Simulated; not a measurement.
# Glassy 67SiO2-33BaO (mol %) (131 atoms): cost and accuracy of settings, part 2 of 2

Aim: see how far forces, energy, pressure and gap of glassy 67SiO2-33BaO (mol %) (131 atoms) move when the settings change, and what each change costs.

Kohn-Sham DFT, PBE, PAW (set soft_2), plane waves.

The cell: 33 Si, 16 Ba and 82 O. The quench rate of 50 K/ps far exceeds what a furnace or splat quench reaches. The network of bonds at the start is that of the classical potential that made the cell. The Brillouin zone is sampled at Γ only, in a cell whose shortest periodic width is 13 Å. No spin–orbit coupling is included.

So far. Step 5 (Functional r2SCAN (500 eV)): Forces differ from the reference by 164 meV/Å r.m.s., 17 % of their size; the pressure by -3.7 GPa and the gap by +0.48 eV. It took 71 s and 10 cycles; the reference's time can't be set against it, since the two runs asked for unlike analyses. Step 6 (Functional LDA): Forces differ from the reference by 176 meV/Å r.m.s., 18 % of their size; the pressure by -6.4 GPa and the gap by -0.18 eV.

### 7. Functional PBEsol

PBEsol restores the gradient expansion of exchange for slowly varying densities and usually gives shorter bonds in solids than PBE.

This step: Kohn-Sham DFT, PBEsol, PAW (set soft_2), plane waves.

input.yaml reads:

```yaml
crystal:
  lattice:
    - [12.71338, 0.0, 0.0]
    - [0.0, 12.71338, 0.0]
    - [0.0, 0.0, 12.71338]
  atoms:
    [... the 131 atom lines of step 2 ...]
kpoints:
  mp_grid: { grid: [1, 1, 1] }
hamiltonian:
  xc: pbesol
scf:
  occupations: { method: gaussian, width: 0.05 }
output:
  forces: true
  stress: true
  populations: true
  dos:
    method: { smearing: { sigma: 0.08 } }
    de: 0.1
    projected: { site_lists: { Ba: [Ba], O: [O], Si: [Si] } }
  eigenvalues: true
```

The run is started by

```bash
$ dft run input.yaml --threads 4 --pin off --max-ram 8192MiB --backend cpu --events-out ev --progress --plain --runs-dir out
```

Numbers of over 12 decimals in the logs are rounded to 6 here.

Log:

```text
[...]
Crystal: 131 atoms, lattice volume = 2054.864 Å³
Basis set: ecut = 420 eV, 40243 PW (Γ), exchange–correlation on 180×180×180 points (8 copies of the dense FFT grid, shifted against one another)
Bands: 523, of which v1, the nominal top of the filled ones, is band 392 counted from 1 (391 counted from 0)
Symmetry: 1 space group operations
[...]
k-points: 1
[...]
SCF iter   1: F=—  HF=-160460.553780 eV  |F-HF|=—  |Δ(HF+E_count)|=         —  Δρ=1.12e-2  dr2=2.09e0  ethr=1.77e-3  ⟨swp⟩=6.0  Hψ=2478  notcnv=0  defer=104
[...]
SCF iter   9: F=—  HF=-160459.993366 eV  |F-HF|=—  |Δ(HF+E_count)|=   9.84e-7  Δρ=3.62e-6  dr2=2.56e-7  ethr=2.45e-10  ⟨swp⟩=2.0  Hψ=774  notcnv=0  defer=124
SCF iter  10: F=-160459.993367 eV  HF=-160459.993367 eV  |F-HF|=4.81e-8  |Δ(HF+E_count)|=   2.62e-7  Δρ=1.07e-6  dr2=3.37e-8  ethr=1.28e-11  ⟨swp⟩=20.0  Hψ=3851  notcnv=0
SCF 1 converged in 10 iterations: F = -160459.993367 eV  dr2 = 3.37e-8
[...]
SCF converged after 10 iterations
Free energy (F): -160459.993367 eV
[...]
Internal energy: -160459.993367 eV  (E = F + TS)
E sigma→0 (E₀):  -160459.993367 eV
Fermi energy:    6.729983 eV
[...]
Σ components = -160459.993367   (vs F -160459.993367, Δ=0.00e0)
--- Forces (eV/Å), atoms counted from 1 ---
  atom   1  Si    -0.54380967    -1.78374299    -0.91051990
  atom   2  Si    -0.35909311    -0.38085231    -0.33271322
  atom   3  Si     0.77992606     0.25444195     1.07696788
  atom   4  Si     0.59806312     0.58838230    -1.56032606
[...]
atom 131  O     -0.10182795     0.84567519     0.75886811
  max |Σ_I F_I| component: 4.54e-5 eV/Å
--- Stress (GPa, compression-positive) ---
        3.847883      -0.902582       0.071220
       -0.902581      -0.783969      -0.067991
        0.071219      -0.067990       1.881786
  P = ⅓ Tr σ = 1.6486 GPa (16.486 kbar)
--- Band table (eV) ---
[...]
--- Löwdin populations: 131 sites ---
  site symbol       q [e]
     0     Si      2.2558
     1     Si      2.3899
     2     Si      2.3644
[...]
130      O      6.8041
  spilling = 0.014818 (of n_electrons = 784.000000)
```

Wall time 32 s (4 threads of AMD EPYC 9B14 (Zen 4), shared host); peak memory 3.1 GiB.

Forces differ from the reference by 54 meV/Å r.m.s., 5.5 % of their size; the pressure by -2.8 GPa and the gap by -0.076 eV.

Runs without a result: functional HSE06 (refused); functional HSE06 (refused).

### 8. The ladder side by side

Differences are against the plane-wave reference (Kohn-Sham DFT, PBE, PAW (set soft_2), plane waves), whose r.m.s. force component is 0.971 eV/Å. Times are for 4 threads of AMD EPYC 9B14 (Zen 4), shared host. The reference's time includes grids, which some other runs skip.

| run | Δ force, r.m.s. (meV/Å) | share of r.m.s. force (%) | Δ pressure (GPa) | Δ gap (eV) | cycles | time | host memory (GiB) |
| --- | --- | --- | --- | --- | --- | --- | --- |
| reference | - | - | - | - | 9 | 36 s | 3.1 |
| functional r2SCAN (500 eV) | 164 | 16.9 | -3.74 | 0.485 | 10 | 71 s | 6.0 |
| functional LDA | 176 | 18.1 | -6.42 | -0.178 | 10 | 34 s | 2.9 |
| functional PBEsol | 53.6 | 5.52 | -2.79 | -0.0756 | 10 | 32 s | 3.1 |

### 9. What the reference run shows

With the settings judged, the reference run is read for its physics.

Neighbours are counted within 2.08 Å (O-Si), 3.33 Å (O-Ba).

Length of the force by element and coordination:

| element | coordination | atoms | mean length of the force (eV/Å) | spread | least | most |
| --- | --- | --- | --- | --- | --- | --- |
| Ba | all | 16 | 0.877 | 0.303 | 0.409 | 1.48 |
| Ba | 5 | 3 | 1.14 | 0.301 | 0.746 | 1.48 |
| Ba | 6 | 5 | 0.979 | 0.261 | 0.744 | 1.33 |
| Ba | 7 | 4 | 0.669 | 0.190 | 0.409 | 0.872 |
| Ba | 8 | 2 | 0.557 | 0.143 | 0.414 | 0.7 |
| Ba | 9 | 2 | 0.966 | 0.0949 | 0.871 | 1.06 |
| O | all | 82 | 1.68 | 0.800 | 0.481 | 3.41 |
| O | 2 | 29 | 1.13 | 0.580 | 0.481 | 2.74 |
| O | 3 | 33 | 1.93 | 0.767 | 0.655 | 3.41 |
| O | 4 | 18 | 2.02 | 0.716 | 0.492 | 3.11 |
| O | 5 | 2 | 2.28 | 0.445 | 1.84 | 2.73 |
| Si | all | 33 | 1.41 | 0.506 | 0.436 | 2.50 |

Löwdin charges by element and coordination (they lack the spilled electrons, 0.087 e an atom on average):

| element | coordination | atoms | mean charge (e) | spread | least | most |
| --- | --- | --- | --- | --- | --- | --- |
| Ba | all | 16 | 1.83 | 0.0207 | 1.79 | 1.86 |
| Ba | 5 | 3 | 1.83 | 0.0211 | 1.82 | 1.86 |
| Ba | 6 | 5 | 1.82 | 0.015 | 1.79 | 1.83 |
| Ba | 7 | 4 | 1.82 | 0.0197 | 1.80 | 1.84 |
| Ba | 8 | 2 | 1.84 | 0.0037 | 1.84 | 1.85 |
| Ba | 9 | 2 | 1.85 | 0.0127 | 1.84 | 1.86 |
| O | all | 82 | -0.900 | 0.102 | -1.08 | -0.782 |
| O | 2 | 29 | -0.824 | 0.0525 | -0.984 | -0.782 |
| O | 3 | 33 | -0.916 | 0.0938 | -1.05 | -0.809 |
| O | 4 | 18 | -0.972 | 0.092 | -1.07 | -0.826 |
| O | 5 | 2 | -1.07 | 0.0128 | -1.08 | -1.05 |
| Si | all | 33 | 1.69 | 0.0567 | 1.58 | 1.79 |

Density of states as counts of states in windows of 1 eV (from the Fermi level), total and the larger projections:

| from (eV) | to (eV) | total | O p | Si p | Ba p |
| --- | --- | --- | --- | --- | --- |
| -14 | -13 | 64.4 | 1.8 | 0.3 | 61.4 |
| -13 | -12 | 31.5 | 4.0 | 0.4 | 25.4 |
| -12 | -11 | 12.8 | 8.5 | 0.8 | 0.3 |
| -11 | -10 | 16.8 | 11.6 | 1.6 | 0.1 |
| -10 | -9 | 26.7 | 19.6 | 3.9 | 0.1 |
| -9 | -8 | 34.1 | 26.3 | 6.4 | 0.1 |
| -8 | -7 | 7.4 | 5.8 | 1.2 | 0.0 |
| -7 | -6 | 66.9 | 54.9 | 5.9 | 0.4 |
| -6 | -5 | 82.3 | 72.0 | 4.3 | 0.5 |
| -5 | -4 | 87.7 | 80.2 | 2.6 | 0.6 |
| -4 | -3 | 85.3 | 79.2 | 1.9 | 0.6 |
| -3 | -2 | 55.7 | 52.5 | 1.0 | 0.4 |
| -2 | -1 | 11.7 | 11.0 | 0.3 | 0.0 |
| -1 | 1 | 0.0 | 0.0 | 0.0 | 0.0 |
| 1 | 2 | 6.1 | 0.2 | 0.1 | 0.0 |
| 2 | 3 | 23.5 | 0.8 | 1.2 | 0.1 |
| 3 | 4 | 49.3 | 2.0 | 4.9 | 0.1 |
| 4 | 5 | 61.0 | 2.7 | 7.7 | 0.1 |

The curve was stored every 0.10 eV, coarse against its broadening of 0.08 eV, so these counts are rough.

Between -26 and -14 eV lie 169 more states.

The stored curve holds about 752 of the 784 electrons; the rest, give or take the few that broadening carries across the Fermi level, lie in deeper levels below its range.

The levels nearest the highest filled one (over half full), pooled over k-points and spins:

| level less the highest filled one (eV) | occupation |
| --- | --- |
| -0.651 | 2 |
| -0.557 | 2 |
| -0.371 | 2 |
| -0.174 | 2 |
| -0.124 | 2 |
| 0 | 2 |
| 2.77 | 0 |
| 3.06 | 0 |
| 3.20 | 0 |
| 3.47 | 0 |
| 3.49 | 0 |
| 3.60 | 0 |

Valence density in the ab plane at fractional z = 0.376, with atoms of Si and Ba and O within 0.2 Å of it. It is the smooth field of the valence electrons, not physical close to the nuclei.

Ten steps, logarithmic in the rise over the least value, from '0' (0.0 e/Å³) to '9' (7.0 e/Å³), each cell a mean:
```
100001234433332100012333321136998531
000001233345664211223221100136887421
110013343346775322456531000123554322
532123443234554222467641001233323456
742122322111221112344421001345433577
532111110000000001112211001344433456
211100001233321111111110001122211122
000110012578643223332100000000000000
000000013699864457764210000000000000
000000012577653469986310000010000000
000000001233322357874200001343210000
001222110011111123432100013677531000
012455422222211123444311123687631000
012455433456642245666531112455421000
001234323578753356545642101122210000
000123433456542246666531000012210000
000246764333221124554320000011110000
001369986311100112221100000000000000
001358875210111123221000000000000000
333345543110111223321111100001111012
787533343211001122222344421111111235
998644577642100001124566653101112246
787434699963100000124666653111233345
332112578753110000013566542124676433
```
Columns run along a (12.7 Å), rows up along b (12.7 Å). Atoms in or near the plane, at fractional coordinates: Si at (0.20, 0.38), Ba at (0.53, 0.38), O at (0.86, 0.96), O at (0.17, 0.25), O at (0.50, 0.60), O at (0.31, 0.64), O at (0.03, 0.10), O at (0.23, 0.05).

Electrostatic potential energy in the ab plane at fractional z = 0.376, with atoms of Si and Ba and O within 0.2 Å of it. With pseudopotentials it is smooth inside the atoms' cores, unlike the true potential.

Ten even steps from '0' (-36 eV) to '9' (12 eV), each cell a mean:
```
999999975224789999998877788995001789
999999874002578999999999999997214899
999999987545348999987899999986436899
899999998888889999964799999972001677
589889999999999999998999999974002642
898888999999999999999999999988667886
999999999999999999999888999999999999
999999999854688899999988899999999999
999999999600167775369999999999999999
999999999954587750017999999999999999
999999999999998884359999999999999999
999999999999999999899999999744899999
999988888999999987656789999522799999
999976423676799863111478999877899999
999973000341389851000268999999999999
999985100576799862001378999999999999
999985346899999886545789999999999999
999960017999999999888999999999999999
999972138999889999999999999999999999
998754578998889999999988899999999999
534510268899999999998755689999999888
000543443589999999986311257999987665
435888500069999999875200147899986456
899999841368899999986422358998645678
```
Columns run along a (12.7 Å; values clipped at the 3rd and 97th percentile), rows up along b (12.7 Å). Atoms in or near the plane, at fractional coordinates: Si at (0.20, 0.38), Ba at (0.53, 0.38), O at (0.86, 0.96), O at (0.17, 0.25), O at (0.50, 0.60), O at (0.31, 0.64), O at (0.03, 0.10), O at (0.23, 0.05).

Mean Löwdin charges: Ba +1.83, O -0.90, Si +1.69 e (they miss 1.4 % of the electrons, so they add up to more than the cell's charge).

### 10. Structure statistics

These statistics describe the geometry on which the runs were made.

Density 3.58 g/cm³, 15.69 Å³ an atom.

g(r), total and by pair (bins of 0.2 Å):

| r (Å) | total | O-O | O-Si | O-Ba | Si-Si | Si-Ba | Ba-Ba |
| --- | --- | --- | --- | --- | --- | --- | --- |
| 1.50 | 1.99 | 0.00 | 6.30 | 0.00 | 0.00 | 0.00 | 0.00 |
| 1.70 | 2.88 | 0.00 | 9.15 | 0.00 | 0.00 | 0.00 | 0.00 |
| 1.90 | 0.00 | 0.00 | 0.00 | 0.00 | 0.00 | 0.00 | 0.00 |
| 2.10 | 0.00 | 0.00 | 0.00 | 0.00 | 0.00 | 0.00 | 0.00 |
| 2.30 | 0.00 | 0.00 | 0.00 | 0.00 | 0.00 | 0.00 | 0.00 |
| 2.50 | 1.19 | 2.96 | 0.00 | 0.19 | 0.00 | 0.00 | 0.00 |
| 2.70 | 2.04 | 4.01 | 0.00 | 3.05 | 0.00 | 0.00 | 0.00 |
| 2.90 | 0.51 | 0.17 | 0.00 | 2.70 | 0.51 | 0.00 | 0.00 |
| 3.10 | 0.83 | 0.53 | 0.18 | 1.62 | 4.98 | 0.00 | 0.00 |
| 3.30 | 0.77 | 0.76 | 0.55 | 0.69 | 2.16 | 0.84 | 0.00 |
| 3.50 | 0.88 | 0.58 | 1.06 | 0.87 | 0.00 | 2.98 | 0.00 |
| 3.70 | 0.99 | 0.75 | 1.15 | 0.91 | 0.22 | 2.84 | 0.96 |
| 3.90 | 1.19 | 0.83 | 1.77 | 0.54 | 0.49 | 2.24 | 3.76 |
| 4.10 | 1.33 | 0.67 | 2.15 | 1.14 | 0.53 | 2.40 | 2.67 |
| 4.30 | 1.02 | 0.90 | 1.48 | 0.73 | 0.49 | 0.59 | 1.03 |
| 4.50 | 0.86 | 0.85 | 0.83 | 0.89 | 0.75 | 0.83 | 1.90 |
| 4.70 | 0.99 | 1.35 | 0.53 | 1.04 | 1.03 | 0.76 | 1.46 |
| 4.90 | 1.17 | 1.42 | 0.88 | 1.25 | 1.63 | 0.65 | 0.79 |
| 5.10 | 1.07 | 1.48 | 0.54 | 1.27 | 1.33 | 0.59 | 0.00 |
| 5.30 | 0.96 | 0.87 | 0.89 | 1.47 | 0.96 | 0.71 | 0.69 |
| 5.50 | 0.88 | 0.82 | 0.85 | 0.83 | 1.89 | 0.56 | 0.41 |
| 5.70 | 0.86 | 0.97 | 0.81 | 0.69 | 0.92 | 0.77 | 0.97 |
| 5.90 | 1.00 | 1.01 | 1.14 | 0.86 | 0.87 | 0.80 | 0.55 |
| 6.10 | 0.92 | 0.77 | 1.15 | 0.90 | 0.72 | 1.08 | 0.51 |
| 6.30 | 1.04 | 0.93 | 1.28 | 0.94 | 0.68 | 1.21 | 0.32 |

Bonds by pair of elements; cutoffs follow the first minimum of g(r), held within bounds set by covalent radii, and pairs that aren't listed don't count as bonded:

| pair A-B | cutoff (Å) | bonds | mean length (Å) | spread (Å) | shortest (Å) | B about A | A about B |
| --- | --- | --- | --- | --- | --- | --- | --- |
| O-Si | 2.08 | 132 | 1.61 | 0.036 | 1.53 | 1.61 | 4 |
| O-Ba | 3.33 | 107 | 2.90 | 0.191 | 2.60 | 1.30 | 6.69 |

How many atoms have how many bonded neighbours:

| element | mean | 2 | 3 | 4 | 5 | 6 | 7 | 8 | 9 |
| --- | --- | --- | --- | --- | --- | --- | --- | --- | --- |
| Ba | 6.69 | 0 | 0 | 0 | 3 | 5 | 4 | 2 | 2 |
| O | 2.92 | 29 | 33 | 18 | 2 | 0 | 0 | 0 | 0 |
| Si | 4 | 0 | 0 | 33 | 0 | 0 | 0 | 0 | 0 |

Oxygen atoms by the number of network formers (Si, P, Ge, B, Al, As, Ga) bound to them:

| network formers bound to O | O atoms | per cent |
| --- | --- | --- |
| 0 | 0 | 0 |
| 1 | 32 | 39 |
| 2 | 50 | 61 |

Network units: each former by its oxygen neighbours and how many of them bridge to another former:

| former | O neighbours | bridging O | atoms |
| --- | --- | --- | --- |
| Si | 4 | 2 | 8 |
| Si | 4 | 3 | 16 |
| Si | 4 | 4 | 9 |

Rings of the network by King's shortest-path rule, up to 12 atoms, one path for each pair of neighbours; H, halogens, alkali and alkaline-earth atoms are left out, and the last column divides by all other atoms, bonded or not:

| ring size (atoms) | rings | per network atom |
| --- | --- | --- |
| 8 | 2 | 0.017 |
| 10 | 3 | 0.026 |
| 12 | 3 | 0.026 |

First main peaks of g(r), for some of the pairs, lie near 2.6 Å (O-O), 1.6 Å (O-Si), 2.8 Å (O-Ba), 3.1 Å (Si-Si), 3.6 Å (Si-Ba) and 4.0 Å (Ba-Ba). Counting bonds as in the table, 31 % of Ba atoms have 6, 40 % of O atoms have 3 and all Si atoms have 4 bonded neighbours. 61 % of the oxygens bridge two formers (Si) and 39 % are non-bridging. The commonest Si unit has 4 oxygens, 3 of them shared with other formers (16 of 33 atoms). Rings of 10 and 12 atoms are the most common (38 % each of those counted); sizes run from 8 to 12, where the search stops.

A closer look about Ba35, which has 5 bonded neighbours where the commonest count for Ba is 6: 10 atoms, nearest first, numbered in the order of the input, with positions taken from that point.

| atom | x | y | z | distance (Å) | bonds | Löwdin charge (e) | Fx | Fy | Fz (eV/Å) |
| --- | --- | --- | --- | --- | --- | --- | --- | --- | --- |
| Ba35 | 0.00 | 0.00 | 0.00 | 0.00 | 5 | 1.82 | 0.52 | 0.08 | -0.53 |
| O91 | -2.25 | 1.22 | -0.66 | 2.64 | 3 | -1.03 | 0.39 | -3.12 | 1.33 |
| O123 | 0.81 | -2.24 | -1.18 | 2.66 | 3 | -1.05 | -2.09 | 0.11 | 0.40 |
| O85 | -0.87 | 1.06 | 2.43 | 2.79 | 3 | -1.02 | -0.31 | -2.39 | -0.88 |
| O62 | 2.74 | 0.67 | -0.01 | 2.82 | 4 | -1.04 | -0.17 | 0.39 | 2.60 |
| O108 | 1.22 | -1.87 | 2.10 | 3.06 | 4 | -1.03 | -1.69 | 1.59 | 0.76 |
| O89 | 2.10 | 1.14 | -2.54 | 3.49 | 3 | -1.00 | -1.08 | 1.01 | -2.23 |
| Si16 | 3.09 | 0.50 | -1.54 | 3.49 | 4 | 1.59 | 0.00 | -1.49 | 0.33 |
| O125 | -2.49 | -2.53 | -0.27 | 3.56 | 3 | -1.05 | 1.36 | -0.19 | 2.51 |
| Si9 | 2.36 | -2.49 | -1.31 | 3.67 | 4 | 1.71 | -1.05 | 0.58 | 1.02 |

The column of bonds counts only the pairs O-Si within 2.08 Å, O-Ba within 3.33 Å; other neighbours, such as metal atoms beside each other in a compound, aren't counted, and periodic images can show an atom twice.

### 11. Summary of results

```yaml
free_energy_per_atom: -1243.2221 eV/atom
pressure: 4.441 GPa
r_m_s_force_component: 0.9708 eV/Å
spacing_of_highest_filled_and_lowest_empty_level: 2.766 eV
wall_time_of_the_4_dft_runs: 2.9 min
```

What this shows: Changes of model move the forces as follows: functional PBEsol (5.5 %), functional r2SCAN (500 eV) (17 %) and functional LDA (18 %). No finished run tests a higher cutoff or a denser k-mesh on its own, so convergence there is open.

Between filled and empty levels lie 2.77 eV (at Γ alone); a semilocal functional tends to put such gaps too low. In a disordered cell it changes from sample to sample, and tail or defect levels can set it. Counting bonds as in the table, 31 % of Ba atoms have 6, 40 % of O atoms have 3 and all Si atoms have 4 bonded neighbours. 61 % of the oxygens bridge two formers (Si) and 39 % are non-bridging.

Caveats: The geometry was minimised with a classical potential after classical dynamics and isn't relaxed at this level: its force components are 0.97 eV/Å r.m.s. The stress is far from hydrostatic: its diagonal is 6.6, 2.1, 4.6 GPa, compression counted positive. The pressure of 4.4 GPa belongs to a cell and atoms that aren't relaxed at this level.

[Logs are printed without paths, hosts, clocks, repeated set-up lines and the standing remarks that a program may print on its own settings, such as how far it seeks lower states.]

[Hosts, paths, dates, database ids (printed as entryN), source tags and the programs' standing remarks are cut or masked in the printed files.]
